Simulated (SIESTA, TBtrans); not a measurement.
# 1 layer of LiF(001) between Al(100) leads: electron transport, first of a series, part 2 of 2

How does the conductance change along a series of junctions, the first being 1 layer of LiF(001) between Al(100) leads? The current runs along the third cell vector; the first and last atoms are layers of the leads.

SIESTA 5.4.2 and TBtrans 5.4.2; PBE, numerical atomic orbitals (DZP), PseudoDojo norm-conserving files converted to PSML; Green functions with half-infinite leads (the session's first sound run).

So far, conductance (G₀): step 4 (transmission at zero bias, 15 atoms, case layers 1) 0.0647; step 6 (16 atoms, case layers 2) 0.00362; step 8 (19 atoms, case layers 3) 7.0e-4.

## (9) Self-consistent junction, 0 V, 20 atoms, case layers 4

This step: PBE, numerical atomic orbitals (DZP), PseudoDojo norm-conserving files converted to PSML; periodic run of the junction (SIESTA 5.4.2).

System of this step: 4 layers of LiF(001) between Al(100) leads. The cell holds 20 atoms: 12 Al, 4 F and 4 Li. Its edges and angles: a = 2.857 Å, b = 2.857 Å, c = 33.510 Å, α = 90.0°, β = 90.0°, γ = 90.0°. Regions: left electrode layer, 4 atoms (4 Al); scattering region, 12 atoms (4 Al, 4 F and 4 Li); right electrode layer, 4 atoms (4 Al). The structure's axis is c.

Changed here: layers 4.

File DEV.fdf:

```
SystemLabel DEV
NumberOfAtoms 20
NumberOfSpecies 3
%block ChemicalSpeciesLabel
  1 13 Al
  2 9 F
  3 3 Li
%endblock ChemicalSpeciesLabel
LatticeConstant 1.0 Ang
%block LatticeVectors
  2.856711 0.000000 0.000000
  0.000000 2.856711 0.000000
  0.000000 0.000000 33.510000
%endblock LatticeVectors
AtomicCoordinatesFormat Ang
%block AtomicCoordinatesAndAtomicSpecies
  0.000000 0.000000 1.010000 1
  1.428356 1.428356 3.030000 1
  0.000000 0.000000 5.050000 1
  1.428356 1.428356 7.070000 1
  0.000000 0.000000 9.090000 1
  1.428356 1.428356 11.110000 1
  1.428356 1.428356 13.710000 2
  0.000000 0.000000 13.710000 3
  0.000000 0.000000 15.740000 2
  1.428356 1.428356 15.740000 3
  1.428356 1.428356 17.770000 2
  0.000000 0.000000 17.770000 3
  0.000000 0.000000 19.800000 2
  1.428356 1.428356 19.800000 3
  0.000000 0.000000 22.400000 1
  1.428356 1.428356 24.420000 1
  0.000000 0.000000 26.440000 1
  1.428356 1.428356 28.460000 1
  0.000000 0.000000 30.480000 1
  1.428356 1.428356 32.500000 1
%endblock AtomicCoordinatesAndAtomicSpecies
XC.Functional GGA
XC.Authors PBE
PAO.BasisSize DZP
PAO.EnergyShift 0.01 Ry
PAO.SplitNorm 0.15
Mesh.Cutoff 300 Ry
ElectronicTemperature 300 K
Spin non-polarized
MaxSCFIterations 200
SCF.MustConverge true
SCF.DM.Tolerance 0.0001
SCF.H.Tolerance 0.001 eV
SCF.Mixer.Method Pulay
SCF.Mixer.Weight 0.05
SCF.Mixer.History 10
WriteMullikenPop 1
PAO.Polarization.NonPerturbative true
%block kgrid.MonkhorstPack
  10 0 0 0.0
  0 10 0 0.0
  0 0 2 0.0
%endblock kgrid.MonkhorstPack
%block TS.Elecs
  Left
  Right
%endblock TS.Elecs
%block TS.Elec.Left
  HS ELEC.TSHS
  DM-init bulk
  chemical-potential Left
  semi-inf-direction -A3
  electrode-position 1
  bulk true
  Eta 0.0001 eV
  Out-of-core true
  tbt.Out-of-core false
%endblock TS.Elec.Left
%block TS.Elec.Right
  HS ELEC.TSHS
  DM-init bulk
  chemical-potential Right
  semi-inf-direction +A3
  electrode-position end -1
  bulk true
  Eta 0.0001 eV
  Out-of-core true
  tbt.Out-of-core false
%endblock TS.Elec.Right
%block TS.ChemPots
  Left
  Right
%endblock TS.ChemPots
%block TS.ChemPot.Left
  mu V/2
  contour.eq
    begin
      C-Left
      T-Left
    end
%endblock TS.ChemPot.Left
%block TS.Contour.C-Left
  part circle
  from -70.0 eV + V/2 to -10 kT + V/2
  points 40
  method g-legendre
%endblock TS.Contour.C-Left
%block TS.Contour.T-Left
  part tail
  from prev to inf
  points 10
  method g-fermi
%endblock TS.Contour.T-Left
%block TS.ChemPot.Right
  mu -V/2
  contour.eq
    begin
      C-Right
      T-Right
    end
%endblock TS.ChemPot.Right
%block TS.Contour.C-Right
  part circle
  from -70.0 eV - V/2 to -10 kT - V/2
  points 40
  method g-legendre
%endblock TS.Contour.C-Right
%block TS.Contour.T-Right
  part tail
  from prev to inf
  points 10
  method g-fermi
%endblock TS.Contour.T-Right
TS.Elecs.Neglect.Principal true
TS.Contours.Eq.Pole 2.5 eV
%block TS.Contours.nEq
  neq
%endblock TS.Contours.nEq
%block TS.Contour.nEq.neq
  part line
  from -|V|/2 - 5 kT to |V|/2 + 5 kT
  delta 0.02 eV
  method mid-rule
%endblock TS.Contour.nEq.neq
Diag.ParallelOverK true
SaveElectrostaticPotential true
DM.UseSaveDM true
SolutionMethod diagon
TS.HS.Save true
```

Command:

```bash
OMP_NUM_THREADS=1 mpirun -n 4 siesta DEV.fdf > s3.scf0.out
```

Run time: 84 s. Hardware: 4 MPI ranks of Arm Neoverse V2, shared host; peak memory 1.2 GiB.

Counted from each run's Fermi level, the end layer's on-site energies lie 0.0082 eV from those of the bulk electrode, a small step on average.

## (10) T(E) at 0 V, 20 atoms, case layers 4

This step: PBE, numerical atomic orbitals (DZP), PseudoDojo norm-conserving files converted to PSML; Hamiltonian of the periodic cell between leads' self-energies (TBtrans 5.4.2).

File TBT.fdf:

```
TS.Voltage 0 eV
TBT.HS DEV.TSHS
%block TBT.k
  18 0 0 0.0
  0 18 0 0.0
  0 0 1 0.0
%endblock TBT.k
%block TBT.Contour.line
  from -1.02 eV to 1.02 eV
  delta 0.04 eV
  method mid-rule
%endblock TBT.Contour.line
TBT.T.Bulk true
TBT.DOS.Gf true
TBT.T.Eig 0
TBT.Elecs.Eta 0.0001 eV
%include DEV.fdf
```

Command:

```bash
OMP_NUM_THREADS=1 mpirun -n 4 tbtrans TBT.fdf > s3.tbt0.out
```

Elapsed: 43 s, on 4 MPI ranks; peak memory 0.25 GiB.

One spin. Transmission against energy, zero at the Fermi level:

| energy (eV) | transmission |
| --- | --- |
| -1.000 | 2.1e-6 |
| -0.960 | 2.2e-6 |
| -0.880 | 5.8e-6 |
| -0.840 | 2.6e-6 |
| -0.800 | 2.7e-6 |
| -0.720 | 2.2e-6 |
| -0.680 | 2.3e-6 |
| -0.640 | 2.7e-6 |
| -0.560 | 5.8e-6 |
| -0.520 | 2.2e-6 |
| -0.440 | 2.0e-6 |
| -0.400 | 2.1e-6 |
| -0.360 | 8.0e-6 |
| -0.280 | 1.8e-6 |
| -0.240 | 1.9e-6 |
| -0.200 | 2.1e-6 |
| -0.160 | 4.2e-4 |
| -0.120 | 2.4e-6 |
| -0.080 | 5.7e-6 |
| -0.040 | 2.1e-6 |
| 0.000 | 1.2e-5 |
| 0.040 | 2.0e-6 |
| 0.080 | 3.1e-6 |
| 0.120 | 1.9e-6 |
| 0.200 | 1.9e-6 |
| 0.240 | 2.1e-6 |
| 0.280 | 2.3e-6 |
| 0.360 | 2.1e-6 |
| 0.400 | 2.2e-6 |
| 0.440 | 2.4e-6 |
| 0.520 | 4.7e-6 |
| 0.560 | 2.1e-5 |
| 0.600 | 1.5e-4 |
| 0.640 | 6.3e-6 |
| 0.680 | 1.3e-5 |
| 0.720 | 4.1e-6 |
| 0.800 | 2.6e-5 |
| 0.840 | 6.3e-6 |
| 0.880 | 5.2e-6 |
| 0.960 | 6.0e-6 |
| 1.000 | 6.1e-6 |

The conductance is 5.5e-6 G0, 8.6e-5 times that of the case layers 1. That is a thermal mean; T at the Fermi level itself gives 1.2e-5 G0, and T(E) is not smooth near it. One point of the energy grid, at -0.00 eV, carries about 60 % of the thermally weighted sum, so the grid doesn't resolve T(E) there and the value is uncertain. Per area that is a resistance of 190 Ω µm².

## (11) Self-consistent junction, 0 V, 23 atoms, case layers 5

This step: PBE, numerical atomic orbitals (DZP), PseudoDojo norm-conserving files converted to PSML; periodic run of the junction (SIESTA 5.4.2).

System of this step: 5 layers of LiF(001) between Al(100) leads. The cell holds 23 atoms: 13 Al, 5 F and 5 Li. Cell: a = 2.857 Å, b = 2.857 Å, c = 37.560 Å, α = 90.0°, β = 90.0°, γ = 90.0°. Regions: left electrode layer, 4 atoms (4 Al); scattering region, 15 atoms (5 Al, 5 F and 5 Li); right electrode layer, 4 atoms (4 Al). The structure's axis is c.

Changed here: layers 5.

Changes to DEV.fdf since step 9:

```diff
@@ -1,3 +1,3 @@
 SystemLabel DEV
-NumberOfAtoms 20
+NumberOfAtoms 23
 NumberOfSpecies 3
@@ -12,3 +12,3 @@
   0.000000 2.856711 0.000000
-  0.000000 0.000000 33.510000
+  0.000000 0.000000 37.560000
 %endblock LatticeVectors
@@ -30,8 +30,11 @@
   1.428356 1.428356 19.800000 3
-  0.000000 0.000000 22.400000 1
-  1.428356 1.428356 24.420000 1
-  0.000000 0.000000 26.440000 1
-  1.428356 1.428356 28.460000 1
-  0.000000 0.000000 30.480000 1
-  1.428356 1.428356 32.500000 1
+  1.428356 1.428356 21.830000 2
+  0.000000 0.000000 21.830000 3
+  1.428356 1.428356 24.430000 1
+  0.000000 0.000000 26.450000 1
+  1.428356 1.428356 28.470000 1
+  0.000000 0.000000 30.490000 1
+  1.428356 1.428356 32.510000 1
+  0.000000 0.000000 34.530000 1
+  1.428356 1.428356 36.550000 1
 %endblock AtomicCoordinatesAndAtomicSpecies
```

Command:

```bash
OMP_NUM_THREADS=1 mpirun -n 4 siesta DEV.fdf > s4.scf0.out
```

Run time: 1.8 min. Hardware: 4 MPI ranks; peak memory 1.3 GiB.

Counted from each run's Fermi level, the end layer's on-site energies lie 0.023 eV from those of the bulk electrode, a small step on average.

## (12) Transmission at zero bias, 23 atoms, case layers 5

This step: PBE, numerical atomic orbitals (DZP), PseudoDojo norm-conserving files converted to PSML; Hamiltonian of the periodic cell between leads' self-energies (TBtrans 5.4.2).

TBT.fdf is that of step 10.

Command:

```bash
OMP_NUM_THREADS=1 mpirun -n 4 tbtrans TBT.fdf > s4.tbt0.out
```

Elapsed: 45 s, on 4 MPI ranks; peak memory 0.25 GiB.

One spin. Transmission against energy, zero at the Fermi level:

energy (eV), log10 transmission and a bar from the least value:
```
   -1.000       -5.9 ######
   -0.920       -6.6 
   -0.880       -4.5 ##################
   -0.800       -3.0 ##############################
   -0.720       -6.5 #
   -0.640       -6.4 #
   -0.600       -5.8 ######
   -0.520       -6.5 #
   -0.440       -6.5 #
   -0.360       -6.4 ##
   -0.320       -6.1 ####
   -0.240       -6.5 #
   -0.160       -5.6 #########
   -0.120       -5.8 #######
   -0.040       -6.3 ###
    0.000       -6.3 ##
    0.040       -6.1 #####
    0.120       -6.3 ###
    0.160       -6.2 ###
    0.240       -6.1 ####
    0.320       -3.4 ###########################
    0.360       -6.1 #####
    0.440       -6.0 #####
    0.520       -6.0 #####
    0.600       -5.5 #########
    0.640       -5.4 ##########
    0.680       -3.9 ######################
    0.720       -5.8 #######
    0.800       -5.6 ########
    0.880       -5.7 ########
    0.920       -5.7 ########
    1.000       -5.6 ########
```

The conductance is 2.8e-6 G0, 4.3e-5 times that of the case layers 1. That is a thermal mean; T at the Fermi level itself gives 4.5e-7 G0, and T(E) is not smooth near it. One point of the energy grid, at -0.08 eV, carries about 76 % of the thermally weighted sum, so the grid doesn't resolve T(E) there and the value is uncertain. Per area that is a resistance of 381 Ω µm².

## (13) Self-consistent junction, 0 V, 24 atoms, case layers 6

This step: PBE, numerical atomic orbitals (DZP), PseudoDojo norm-conserving files converted to PSML; periodic run of the junction (SIESTA 5.4.2).

System of this step: 6 layers of LiF(001) between Al(100) leads. The cell holds 24 atoms: 12 Al, 6 F and 6 Li. Cell: a = 2.857 Å, b = 2.857 Å, c = 37.570 Å, α = 90.0°, β = 90.0°, γ = 90.0°. Regions: left electrode layer, 4 atoms (4 Al); scattering region, 16 atoms (4 Al, 6 F and 6 Li); right electrode layer, 4 atoms (4 Al). The structure's axis is c.

Changed here: layers 6.

Changes to DEV.fdf since step 11:

```diff
@@ -1,3 +1,3 @@
 SystemLabel DEV
-NumberOfAtoms 23
+NumberOfAtoms 24
 NumberOfSpecies 3
@@ -12,3 +12,3 @@
   0.000000 2.856711 0.000000
-  0.000000 0.000000 37.560000
+  0.000000 0.000000 37.570000
 %endblock LatticeVectors
@@ -32,9 +32,10 @@
   0.000000 0.000000 21.830000 3
-  1.428356 1.428356 24.430000 1
-  0.000000 0.000000 26.450000 1
-  1.428356 1.428356 28.470000 1
-  0.000000 0.000000 30.490000 1
-  1.428356 1.428356 32.510000 1
-  0.000000 0.000000 34.530000 1
-  1.428356 1.428356 36.550000 1
+  0.000000 0.000000 23.860000 2
+  1.428356 1.428356 23.860000 3
+  0.000000 0.000000 26.460000 1
+  1.428356 1.428356 28.480000 1
+  0.000000 0.000000 30.500000 1
+  1.428356 1.428356 32.520000 1
+  0.000000 0.000000 34.540000 1
+  1.428356 1.428356 36.560000 1
 %endblock AtomicCoordinatesAndAtomicSpecies
```

Command:

```bash
OMP_NUM_THREADS=1 mpirun -n 4 siesta DEV.fdf > s5.scf0.out
```

It took 1.9 min on 4 MPI ranks; peak memory 1.3 GiB.

Counted from each run's Fermi level, the end layer's on-site energies lie 0.0083 eV from those of the bulk electrode, a small step on average.

## (14) Transmission at zero bias, 24 atoms, case layers 6

This step: PBE, numerical atomic orbitals (DZP), PseudoDojo norm-conserving files converted to PSML; Hamiltonian of the periodic cell between leads' self-energies (TBtrans 5.4.2).

TBT.fdf is that of step 12.

Command:

```bash
OMP_NUM_THREADS=1 mpirun -n 4 tbtrans TBT.fdf > s5.tbt0.out
```

The job ended after 45 s (4 MPI ranks; peak memory 0.27 GiB).

One spin. The transmission by energy, zero at the Fermi level:

| energy (eV) | transmission |
| --- | --- |
| -1.000 | 3.7e-8 |
| -0.920 | 4.3e-8 |
| -0.880 | 5.7e-8 |
| -0.800 | 6.1e-8 |
| -0.760 | 1.3e-6 |
| -0.720 | 6.0e-8 |
| -0.640 | 6.4e-8 |
| -0.600 | 2.5e-7 |
| -0.520 | 6.4e-8 |
| -0.440 | 7.4e-8 |
| -0.360 | 2.5e-7 |
| -0.320 | 1.0e-7 |
| -0.240 | 1.2e-7 |
| -0.160 | 6.1e-6 |
| -0.120 | 1.6e-7 |
| -0.040 | 1.9e-7 |
| 0.000 | 7.6e-6 |
| 0.040 | 2.1e-7 |
| 0.120 | 2.3e-7 |
| 0.160 | 2.4e-7 |
| 0.240 | 2.8e-7 |
| 0.320 | 3.1e-7 |
| 0.360 | 3.2e-7 |
| 0.440 | 3.6e-7 |
| 0.520 | 5.2e-7 |
| 0.560 | 2.1e-6 |
| 0.600 | 4.9e-7 |
| 0.640 | 5.9e-7 |
| 0.720 | 5.6e-7 |
| 0.800 | 6.5e-7 |
| 0.880 | 6.7e-7 |
| 0.920 | 7.3e-7 |
| 1.000 | 8.3e-7 |

The conductance is 1.6e-6 G0, 2.4e-5 times that of the case layers 1. That is a thermal mean; T at the Fermi level itself gives 7.6e-6 G0, and T(E) is not smooth near it. One point of the energy grid, at -0.00 eV, carries about 95 % of the thermally weighted sum, so the grid doesn't resolve T(E) there and the value is uncertain. Per area that is a resistance of 672 Ω µm².

## (15) Self-consistent junction, 0 V, 27 atoms, case layers 7

This step: PBE, numerical atomic orbitals (DZP), PseudoDojo norm-conserving files converted to PSML; periodic run of the junction (SIESTA 5.4.2).

System of this step: 7 layers of LiF(001) between Al(100) leads. The cell holds 27 atoms: 13 Al, 7 F and 7 Li. Its edges and angles: a = 2.857 Å, b = 2.857 Å, c = 41.620 Å, α = 90.0°, β = 90.0°, γ = 90.0°. Regions: left electrode layer, 4 atoms (4 Al); scattering region, 19 atoms (5 Al, 7 F and 7 Li); right electrode layer, 4 atoms (4 Al). The structure's axis is c.

Changed here: layers 7.

Changes to DEV.fdf since step 13:

```diff
@@ -1,3 +1,3 @@
 SystemLabel DEV
-NumberOfAtoms 24
+NumberOfAtoms 27
 NumberOfSpecies 3
@@ -12,3 +12,3 @@
   0.000000 2.856711 0.000000
-  0.000000 0.000000 37.570000
+  0.000000 0.000000 41.620000
 %endblock LatticeVectors
@@ -34,8 +34,11 @@
   1.428356 1.428356 23.860000 3
-  0.000000 0.000000 26.460000 1
-  1.428356 1.428356 28.480000 1
-  0.000000 0.000000 30.500000 1
-  1.428356 1.428356 32.520000 1
-  0.000000 0.000000 34.540000 1
-  1.428356 1.428356 36.560000 1
+  1.428356 1.428356 25.890000 2
+  0.000000 0.000000 25.890000 3
+  1.428356 1.428356 28.490000 1
+  0.000000 0.000000 30.510000 1
+  1.428356 1.428356 32.530000 1
+  0.000000 0.000000 34.550000 1
+  1.428356 1.428356 36.570000 1
+  0.000000 0.000000 38.590000 1
+  1.428356 1.428356 40.610000 1
 %endblock AtomicCoordinatesAndAtomicSpecies
```

Command:

```bash
OMP_NUM_THREADS=1 mpirun -n 4 siesta DEV.fdf > s6.scf0.out
```

Run time: 2.2 min. Hardware: 4 MPI ranks; peak memory 1.4 GiB.

Counted from each run's Fermi level, the end layer's on-site energies lie 0.023 eV from those of the bulk electrode, a small step on average.

## (16) Transmission at zero bias, 27 atoms, case layers 7

This step: PBE, numerical atomic orbitals (DZP), PseudoDojo norm-conserving files converted to PSML; Hamiltonian of the periodic cell between leads' self-energies (TBtrans 5.4.2).

TBT.fdf is that of step 14.

Command:

```bash
OMP_NUM_THREADS=1 mpirun -n 4 tbtrans TBT.fdf > s6.tbt0.out
```

Wall time 48 s (4 MPI ranks); peak memory 0.28 GiB.

One spin. The transmission by energy, zero at the Fermi level:

| energy (eV) | transmission |
| --- | --- |
| -1.000 | 7.0e-8 |
| -0.960 | 5.3e-9 |
| -0.880 | 5.5e-7 |
| -0.840 | 9.4e-9 |
| -0.800 | 9.4e-5 |
| -0.720 | 8.9e-9 |
| -0.680 | 8.3e-9 |
| -0.640 | 1.0e-8 |
| -0.560 | 1.9e-8 |
| -0.520 | 2.1e-8 |
| -0.440 | 2.3e-8 |
| -0.400 | 2.3e-8 |
| -0.360 | 3.5e-8 |
| -0.280 | 2.1e-8 |
| -0.240 | 2.0e-8 |
| -0.200 | 1.9e-8 |
| -0.120 | 2.9e-8 |
| -0.080 | 2.0e-7 |
| -0.040 | 2.5e-8 |
| 0.000 | 2.7e-8 |
| 0.040 | 2.6e-8 |
| 0.080 | 2.7e-8 |
| 0.120 | 2.9e-8 |
| 0.200 | 3.7e-8 |
| 0.240 | 4.3e-8 |
| 0.280 | 4.2e-8 |
| 0.360 | 3.4e-8 |
| 0.400 | 3.3e-8 |
| 0.440 | 3.3e-8 |
| 0.520 | 3.5e-8 |
| 0.560 | 5.0e-8 |
| 0.640 | 4.5e-8 |
| 0.680 | 1.5e-7 |
| 0.720 | 4.8e-8 |
| 0.800 | 5.5e-8 |
| 0.840 | 9.5e-8 |
| 0.880 | 1.1e-7 |
| 0.960 | 1.7e-7 |
| 1.000 | 1.7e-7 |

The conductance is 3.4e-8 G0, 5.3e-7 times that of the case layers 1. That is a thermal mean; T at the Fermi level itself gives 2.7e-8 G0, and T(E) is not smooth near it. Per area that is a resistance of 30656 Ω µm².

## (17) The series together

Results by setting:

| case | conductance (G₀) |
| --- | --- |
| layers 1 | 0.06466 |
| layers 2 | 0.003616 |
| layers 3 | 6.99e-4 |
| layers 4 | 5.54e-6 |
| layers 5 | 2.76e-6 |
| layers 6 | 1.57e-6 |
| layers 7 | 3.44e-8 |

The runs together. Table of transmission by energy, zero at the Fermi level:

| energy (eV) | layers 1 | layers 2 | layers 3 | layers 5 | layers 6 | layers 7 |
| --- | --- | --- | --- | --- | --- | --- |
| -1.000 | 0.0442 | 0.00109 | 7.4e-5 | 1.2e-6 | 3.7e-8 | 7.0e-8 |
| -0.840 | 0.0454 | 0.00118 | 7.5e-5 | 3.0e-7 | 5.4e-8 | 9.4e-9 |
| -0.720 | 0.0753 | 0.00123 | 7.1e-5 | 3.3e-7 | 6.0e-8 | 8.9e-9 |
| -0.560 | 0.0467 | 0.00203 | 6.4e-5 | 3.5e-7 | 5.8e-7 | 1.9e-8 |
| -0.440 | 0.0614 | 0.00118 | 5.4e-5 | 3.2e-7 | 7.4e-8 | 2.3e-8 |
| -0.280 | 0.0505 | 0.00121 | 5.0e-5 | 3.3e-7 | 1.1e-7 | 2.1e-8 |
| -0.160 | 0.0531 | 0.00242 | 8.3e-4 | 2.6e-6 | 6.1e-6 | 2.1e-8 |
| -0.040 | 0.0845 | 0.00137 | 5.6e-5 | 5.1e-7 | 1.9e-7 | 2.5e-8 |
| 0.000 | 0.0627 | 0.00214 | 9.7e-5 | 4.5e-7 | 7.6e-6 | 2.7e-8 |
| 0.160 | 0.0647 | 0.00143 | 6.0e-5 | 5.7e-7 | 2.4e-7 | 3.2e-8 |
| 0.240 | 0.0832 | 0.00156 | 7.2e-5 | 7.2e-7 | 2.8e-7 | 4.3e-8 |
| 0.280 | 0.0642 | 0.00334 | 8.7e-5 | 7.8e-7 | 3.1e-7 | 4.2e-8 |
| 0.440 | 0.0539 | 0.00144 | 5.0e-5 | 9.3e-7 | 3.6e-7 | 3.3e-8 |
| 0.560 | 0.0812 | 0.0242 | 5.7e-4 | 1.3e-6 | 2.1e-6 | 5.0e-8 |
| 0.600 | 0.110 | 0.00410 | 8.8e-4 | 3.3e-6 | 4.9e-7 | 6.2e-8 |
| 0.720 | 0.0811 | 0.00182 | 5.9e-5 | 1.6e-6 | 5.6e-7 | 4.8e-8 |
| 0.840 | 0.0578 | 0.0212 | 5.1e-4 | 1.1e-5 | 6.6e-7 | 9.5e-8 |
| 0.880 | 0.0776 | 0.00164 | 5.5e-5 | 2.1e-6 | 6.7e-7 | 1.1e-7 |
| 1.000 | 0.0760 | 0.00170 | 6.4e-5 | 2.5e-6 | 8.3e-7 | 1.7e-7 |

## (18) Trend over the series

This step: conductance over a series of junctions (SIESTA post-processed).

The members are gathered to read the trend.

The conductance by layers:

| layers | conductance (G0 = 2e²/h, a cell) |
| --- | --- |
| 1.00 | 0.0647 |
| 2.00 | 0.00362 |
| 3.00 | 7.0e-4 |
| 4.00 | 5.5e-6 |
| 5.00 | 2.8e-6 |
| 6.00 | 1.6e-6 |
| 7.00 | 3.4e-8 |

## (19) Summary of results

```json
{"conductance, layers 1": "0.0647 G₀", "conductance, layers 7": "3.4e-8 G₀"}
```

The conductance goes from 0.0647 to 3.4e-8 G0 as the number of layers goes from 1 to 7, falling at every step. Narrow spikes of T(E) on this mesh rule some members, so no decay constant is fitted. In the case layers 1 the junction passes 3.8 % of what the lead's channels allow. The geometry stands as built, unrelaxed. In the case layers 3 T(E) doesn't run one way near the Fermi level; it lies from 5.6e-5 to 0.020 within 0.08 eV. The transverse mesh and the energy step were not refined, so the conductance is not shown to be converged. The barrier is strained to the lead's lattice, with one termination and registry; semilocal functionals give it too small a gap. Of the session's 25 records, 9 are not shown: repeated electrode runs and relaxations, cycles of the same form as earlier ones, some side tests of settings, or summaries that rest on unsound runs.

[Logs are printed without paths, hosts, clocks, repeated set-up lines and the standing remarks that a program may print on its own settings, such as how far it seeks lower states.]

[Hosts, paths, dates, database ids (printed as entryN), source tags and the programs' standing remarks are cut or masked in the printed files.]
